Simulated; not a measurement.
Computed results, one entry a study.

**Twisted 1T-ZrS2 monolayer on bilayer, 38.21° (63 atoms): geometry optimisation**

The cell holds 63 atoms: 21 Zr and 42 S. Cell: a = 9.683 Å, b = 9.683 Å, c = 27.090 Å, α = 90.0°, β = 90.0°, γ = 120.0°. It derives from ZrS2 (1T-ZrS2). 1T-ZrS2 (a = 3.66 A) under 1T-ZrS2 (a = 3.66 A), monolayer on bilayer, commensurate cell of 7 unit cells a layer, twist 38.21 deg; facing atoms 3.11, 3.22 A apart; 12 A of vacuum; flat layers, displaced by a Gaussian of 0.01 A; then relaxed. Regions: layer 1, 21 atoms (7 Zr and 14 S); layer 2, 21 atoms (7 Zr and 14 S); layer 3, 21 atoms (7 Zr and 14 S). Vacuum lies along c.

| Property | Result |
| --- | --- |
| method | Kohn-Sham DFT, LDA, PAW (set soft_2), plane waves |
| program | unnamed code |
| settings of one run | cutoff 420 eV, 1×1×1 k-mesh, Gaussian occupations, smearing width 0.025 eV, threads 4, repeats 1×1×1 |
| cost | 3 runs, 4.5 min in all on 4 threads of Arm Neoverse V1, shared host (the runs of this entry) |
| notes | One k-point samples the zone, so gaps and level spacings can miss the band edges. The program’s warnings: xc potential rough in thin density. The functional has no dispersion term, which matters for the binding between molecules or layers, where LDA binds through overlap of densities alone. |
| energy change in the relaxation | -9.275 meV/atom |
| r.m.s. displacement | 0.184 Å |
| largest displacement | 0.279 Å |
| free energy per atom | -1940.3872 eV/atom |
| r.m.s. force component | 0.00895 eV/Å |
| spacing of highest filled and lowest empty level | 1.707 eV |
| potential in mid-vacuum, over the Fermi level | 5.786 eV |
| wall time of the 3 DFT runs | 4.5 min |

Relaxation lowers the energy by 9.28 meV/atom and moves atoms by 0.18 Å r.m.s.; the r.m.s. force component goes from 0.21 to 0.0089 eV/Å, and the gap from 1.48 to 1.71 eV. By the final cutoffs no bond was broken or made. From the first step to the last the energy fell by 0.584 eV, and the largest move was 0.28 Å (S53).

[Hosts, paths, dates, database ids (printed as entryN), source tags and the programs' standing remarks are cut or masked in the printed files.]
